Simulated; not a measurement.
## Te2Pd (1T monolayer): a many-body input that goes wrong, and its mend

A first try at the G0W0 gap of Te2Pd (1T monolayer), what the program said, and an input that works.

Main program and level: unnamed code; G0W0 on PBEsol, plane waves, PAW.

## 1. Set-up

The cell holds 3 atoms: 1 Pd and 2 Te. Its edges and angles: a = 3.971 Å, b = 3.971 Å, c = 28.600 Å, α = 90.0°, β = 90.0°, γ = 120.0°. Vacuum lies along c.

The structure was relaxed with PBEsol. The runs that relaxed it are not among those shown. Spin-orbit coupling is left out unless a step names it. The default PAW set here is soft_2. Its files were made with PBE. The Coulomb interaction is cut off across the vacuum.

## 2. First try

Input file input.yaml:

```yaml
crystal:
  lattice:
    - [3.9710432562, 0.0, 0.0]
    - [-1.9855216281, 3.4390243394, 0.0]
    - [0.0, 0.0, 28.6]
  atoms:
    - { symbol: Pd, position: [0.0, 0.0, 0.5] }
    - { symbol: Te, position: [0.3333333333, 0.6666666667, 0.5475690904] }
    - { symbol: Te, position: [0.6666666667, 0.3333333333, 0.4524309096] }
  periodic: [true, true, false]
kpoints:
  mp_grid: { grid: [1, 1, 1] }
hamiltonian:
  xc: pbesol
scf:
  occupations: { method: fixed }
gw:
  n_empty_bands: 412
  ecut_chi: 60
  qp_bands: [v2, c2]
  qp_kpoints: band_edges
  screening: { model: contour_deformation }
```

Launch:

```
$ dft run input.yaml --threads 4 --pin off --max-ram 13824MiB --backend cpu --events-out ev --progress --plain --runs-dir out
```

Numbers of over 12 decimals in the logs are rounded to 6 here.

Output:

```text
Engine: dft, aarch64-unknown-linux-gnu
Pseudopotentials: kind: paw
Pseudopotential: Pd, paw, valence charge 18, recommended cutoff 420 eV (normal), Pd.paw
Pseudopotential: Te, paw, valence charge 16, recommended cutoff 420 eV (normal), Te.paw
Functional definition: PBEsol
  exchange = pbesol_x
  correlation = pbesol_c
Crystal: 3 atoms, lattice volume = 390.576 Å³
Basis set: ecut = 420 eV, 7715 PW (Γ)
Bands: 30, of which v1, the nominal top of the filled ones, is band 25 counted from 1 (24 counted from 0)
Symmetry: 12 space group operations
Space group: P-3m1 (ITA 164), of the structure as read, at distance tolerance 7.3e-5 Å
k-points: 1
Non-local potential: Pd, projectors of the file, l = 0: 2, l = 1: 2, l = 2: 2, l = 3: 1
Non-local potential: Te, projectors of the file, l = 0: 2, l = 1: 2, l = 2: 2, l = 3: 2
PAW form: soft (Blöchl's): semilocal exchange-correlation on the pseudo side does not see the compensation charge
PAW frozen core: Pd, regenerated for the run's functional, and the local potential with it (the file was generated under x = pbe(κ = 0.804, μ = 0.219515), c = pbe(β = 0.066725))
PAW frozen core: Te, regenerated for the run's functional, and the local potential with it (the file was generated under x = pbe(κ = 0.804, μ = 0.219515), c = pbe(β = 0.066725))
PAW one-centre angular grid: Pd, 590 points (default); XC on 64 Gauss nodes
PAW one-centre angular grid: Te, 590 points (default); XC on 64 Gauss nodes
Initial density: superposition of atomic densities (neutral atoms: chi_scale 0, normalization atom), corrected by the library's trained network
Initial wavefunctions: pseudopotential atomic-orbital guess
Functional: x = pbesol(κ = 0.804, μ = 0.123457), c = pbesol(β = 0.046)
SCF iter   1: F=—  HF=-20702.318606 eV  |F-HF|=—  |Δ(HF+E_count)|=         —  Δρ=2.10e-2  dr2=2.50e0  ethr=1.77e-3  ⟨swp⟩=8.0  Hψ=155  notcnv=0  defer=3
preconditioner: auto → Resta (q_TF=auto, 1.937 Å⁻¹)  ε∞=2.3  [insulator: Δε(μ)=1.817 eV  Ē_g=7.634 eV  n_scr=46 (ndim 8)  ℏωp=8.8 eV  f_vac=0.765  ε∞_Penn≈2.3  vacuum switching on, ρ_ref=4.2e-3 e/Å³]
SCF iter   2: F=—  HF=-20701.995899 eV  |F-HF|=—  |Δ(HF+E_count)|=   3.23e-1  Δρ=1.56e-2  dr2=1.16e0  ethr=1.77e-3  ⟨swp⟩=4.0  Hψ=72  notcnv=0  defer=3
SCF iter   3: F=—  HF=-20701.795107 eV  |F-HF|=—  |Δ(HF+E_count)|=   2.01e-1  Δρ=6.22e-3  dr2=2.15e-1  ethr=1.77e-3  ⟨swp⟩=4.0  Hψ=63  notcnv=0  defer=3
SCF iter   4: F=—  HF=-20701.768783 eV  |F-HF|=—  |Δ(HF+E_count)|=   2.63e-2  Δρ=1.87e-3  dr2=2.28e-2  ethr=4.29e-4  ⟨swp⟩=3.0  Hψ=45  notcnv=0  defer=3
SCF iter   5: F=—  HF=-20701.770332 eV  |F-HF|=—  |Δ(HF+E_count)|=   1.55e-3  Δρ=5.73e-4  dr2=2.39e-3  ethr=4.56e-5  ⟨swp⟩=3.0  Hψ=56  notcnv=0  defer=3
SCF iter   6: F=—  HF=-20701.770635 eV  |F-HF|=—  |Δ(HF+E_count)|=   3.03e-4  Δρ=9.71e-5  dr2=5.40e-5  ethr=4.78e-6  ⟨swp⟩=3.0  Hψ=56  notcnv=0  defer=3
SCF iter   7: F=—  HF=-20701.770668 eV  |F-HF|=—  |Δ(HF+E_count)|=   3.33e-5  Δρ=2.75e-5  dr2=4.97e-6  ethr=1.08e-7  ⟨swp⟩=5.0  Hψ=86  notcnv=0  defer=3
SCF iter   8: F=—  HF=-20701.770671 eV  |F-HF|=—  |Δ(HF+E_count)|=   3.28e-6  Δρ=1.06e-5  dr2=8.96e-7  ethr=9.94e-9  ⟨swp⟩=3.0  Hψ=55  notcnv=0  defer=3
SCF iter   9: F=-20701.770672 eV  HF=-20701.770672 eV  |F-HF|=1.97e-8  |Δ(HF+E_count)|=   4.69e-7  Δρ=4.07e-6  dr2=8.01e-8  ethr=2.00e-10  ⟨swp⟩=23.0  Hψ=301  notcnv=0
SCF 1 converged in 9 iterations: F = -20701.770672 eV  dr2 = 8.01e-8
[...]
NSCF: frozen V_eff on 1 k-points
G₀W₀ screening: q 1/1
G₀W₀ self-energy: k 1/1
NSCF: frozen V_eff on 1 k-points
NSCF: frozen V_eff on 1 k-points
[...]
SCF converged after 9 iterations
Free energy (F): -20701.770672 eV
Harris-Foulkes:  -20701.770672 eV  (|F-HF|=1.97e-8)
Internal energy: -20701.770672 eV  (E = F + TS)
E sigma→0 (E₀):  -20701.770672 eV
Fermi energy:    -6.177854 eV
--- Per-component energies (eV) ---
  E_band       = -1624.827354
  E_kinetic    = 888.678851
  E_local      = -100344.756946  (includes V_loc(G=0)·N_el)
  E_nonlocal   = -395.716537
  E_hartree    = 49870.932964
  E_xc         = -415.303896
  E_vxc        = -420.715785  (∫ρ·V_xc dr)
  E_paw        = -12856.821483  (= ΣΔE_a)
  E_vpaw       = -1094.222269  (= ΣTr[D̂ρ^β])
  E_aug_tail   = -0.000178  (compensation charges beyond the density's cutoff)
  E_ewald      = 42550.164399
  E_core_change = 1.052154  (= ΣΔE_core)
  E_smearing   = -0.000000  (= −TS)
  E_closure    = 0.000000  (closes the sum)
  Σ components = -20701.770672   (vs F -20701.770672, Δ=0.00e0)
--- Band table (eV) ---
  k-point 0: bands = [... 21 lower, -8.3972, -6.5382, -6.1779, -6.1779, -4.6161, -4.6161, -2.0874, -1.4391, ... 1 higher]
--- G₀W₀: contour deformation, 7 samples at zero and on the imaginary axis and 0 off it, 1 q-point, 412 empty bands' worth ---
  eigenvalues of the whole cell's RPA ε∞ on this k-mesh (on a slab, of 1 + 4πα/V) = 1.1953, 8.3892, 8.3892; static W/v taken at q = 0 is 0.243302
  gw.qp_kpoints: band_edges: 1 of 1 stored k-point solved, in 1 pass; an edge of the gap read off the rows below is read off those points alone
    ik  band        ε_KS         Σx   Σc(E_QP)       V_xc       Z   E_QP_lin       E_QP  E_QP is
     0    24     -6.1779   -14.2024     1.2629   -15.2348  0.6765    -3.9422    -3.8825  root
     0    25     -6.1779   -14.2024     1.2629   -15.2348  0.6765    -3.9422    -3.8825  root
     0    26     -4.6161   -17.1853    -3.3159   -19.2603  0.6759    -5.8295    -5.8570  root
     0    27     -4.6161   -17.1853    -3.3159   -19.2603  0.6759    -5.8295    -5.8570  root
```

Wall time 11 s (4 threads of Arm Neoverse V1, shared host); peak memory 0.89 GiB; 37 s of CPU time.

In the SCF lines HF is the Harris–Foulkes energy and dr2 the Hartree energy of the density residual, in eV; the loop may stop once dr2 is under the threshold and the program's other checks hold. Hψ counts applications of the Hamiltonian.

**What went wrong?**

The run ended normally, though the input holds a fault or crude settings.

The fault: one k-point. One point can't sample the density or the screening of a small cell, and the band edges may lie elsewhere in the zone.

It printed a gap of -1.97 eV, which is an artefact of the settings.

## 3. A better input

Now the one-shot GW correction: screening in the RPA, then the self-energy of the levels asked for.

Changes to input.yaml since step 2:

```diff
@@ -11,3 +11,3 @@
 kpoints:
-  mp_grid: { grid: [1, 1, 1] }
+  mp_grid: { grid: [6, 6, 1] }
 hamiltonian:
@@ -16,5 +16,6 @@
   occupations: { method: fixed }
+  convergence: { dr2_threshold: 1.0e-10 }
 gw:
-  n_empty_bands: 412
-  ecut_chi: 60
+  n_empty_bands: 519
+  ecut_chi: 70.0
   qp_bands: [v2, c2]
```

Output:

```text
[...]
Crystal: 3 atoms, lattice volume = 390.576 Å³
Basis set: ecut = 420 eV, 7715 PW (Γ)
Bands: 30, of which v1, the nominal top of the filled ones, is band 25 counted from 1 (24 counted from 0)
[... 1 set-up line as in the run before ...]
[...]
k-points: 7 of 36
[...]
SCF iter   1: F=—  HF=-20710.303671 eV  |F-HF|=—  |Δ(HF+E_count)|=         —  Δρ=4.23e-3  dr2=8.88e-2  ethr=1.77e-3  ⟨swp⟩=6.4  Hψ=1044  notcnv=0  defer=21
[...]
SCF iter  10: F=-20710.284094 eV  HF=-20710.284094 eV  |F-HF|=3.27e-11  |Δ(HF+E_count)|=  4.73e-11  Δρ=5.68e-8  dr2=9.68e-12  ethr=1.00e-12  ⟨swp⟩=21.7  Hψ=1243  notcnv=0
SCF 1 converged in 10 iterations: F = -20710.284094 eV  dr2 = 9.68e-12
[...]
NSCF: frozen V_eff on 7 k-points
G₀W₀ screening: q 1/7
[... further progress lines ...]
SCF converged after 10 iterations
Free energy (F): -20710.284094 eV
[...]
0    25     -4.6345   -15.8407     0.5720   -15.2066  0.6557    -4.6969    -4.6966  root
     0    26     -2.8767   -16.6884    -2.7205   -19.7898  0.6479    -2.4861    -2.4959  root
     0    27     -2.8767   -16.6884    -2.7205   -19.7898  0.6479    -2.4861    -2.4959  root
     1    24     -5.0750   -17.5485     1.1668   -16.3263  0.6628    -5.1268    -5.1304  root
     1    25     -4.9637   -14.1993     0.7232   -13.3419  0.6412    -5.0997    -5.0980  root
     1    26     -4.1626   -15.7178    -2.1903   -18.2491  0.6563    -3.8096    -3.8216  root
     1    27     -3.0581   -15.3563    -2.9462   -18.6411  0.6276    -2.7111    -2.7194  root
[...]
4    27     -3.7536   -14.6702    -2.6517   -17.6341  0.6349    -3.4303    -3.4413  root ?
[...]
6    24     -6.7510   -24.4463     3.5418   -20.8976  0.6139    -6.7580    -6.7580  root
     6    25     -6.7510   -24.4463     3.5418   -20.8976  0.6139    -6.7580    -6.7580  root
     6    26     -4.0550   -14.2012    -2.7128   -17.2230  0.6413    -3.7342    -3.7459  root
     6    27     -4.0550   -14.2012    -2.7128   -17.2230  0.6413    -3.7342    -3.7459  root
[key lines of the parts left out:]
Fermi energy:    -4.634485 eV
```

Wall time 3.7 min (4 threads); peak memory 3.6 GiB; 14 min of CPU time.

This step gave:

```
bands summed                                 : 544
plane waves in the screening matrix          : 537
q-points in the mesh                         : 36
G0W0 gap on the mesh                         : 0.8750 eV
k of the valence top                         : 0, 0, 0
k of the conduction bottom                   : 0, 0.1667, 0
starting gap on the mesh                     : 0.4718 eV
Z at the valence top                         : 0.6557
Z at the conduction bottom                   : 0.6563
least direct G0W0 gap on the computed points : 1.276 eV
```

The gap on the mesh goes from 0.47 eV to 0.87 eV, a correction of +0.40 eV. Between the two edge states, bare exchange in place of the xc potential would open the gap by 3.17 eV, and correlation takes back 2.76 eV.

## 4. Results

```json
{
  "first try": "converged after 11 s",
  "better run": "G0W0 gap on the mesh 0.87 eV (6×6×1 mesh, 519 empty bands, screening to 70 eV)"
}
```

**Reading.** The second run differs in: mesh, empty bands and screening cutoff (eV). Bands and cutoff are finite, so the gap is not at the basis limit. The miss can reach some tenths of an eV and take either sign; the mesh is an error of its own. The mesh in the plane is coarse for a sheet; gap and any exciton binding can still move on denser ones. The runs have no spin polarisation. For a closed low-spin shell that is the natural state; where a d or f shell is open it is a constraint, and the gap is then not the crystal's own. With d states at the gap, one-shot GW leans hard on its start. The many-body steps are scalar-relativistic: spin-orbit coupling is not in them.

[Paths, hosts, dates, memory and timing lines, banners, echoed tables and standing remarks are left out of the program output.]

[Logs are printed without paths, hosts, clocks, repeated set-up lines and the standing remarks that a program may print on its own settings, such as how far it seeks lower states.]

[Runs of the session that timed out or met a known fault of the program may be left out.]

[Cells called generated may have been cut or substituted from an entry of the Crystallography Open Database or the Materials Project.]

[Hosts, paths, dates, database ids (printed as entryN), source tags and the programs' standing remarks are cut or masked in the printed files.]
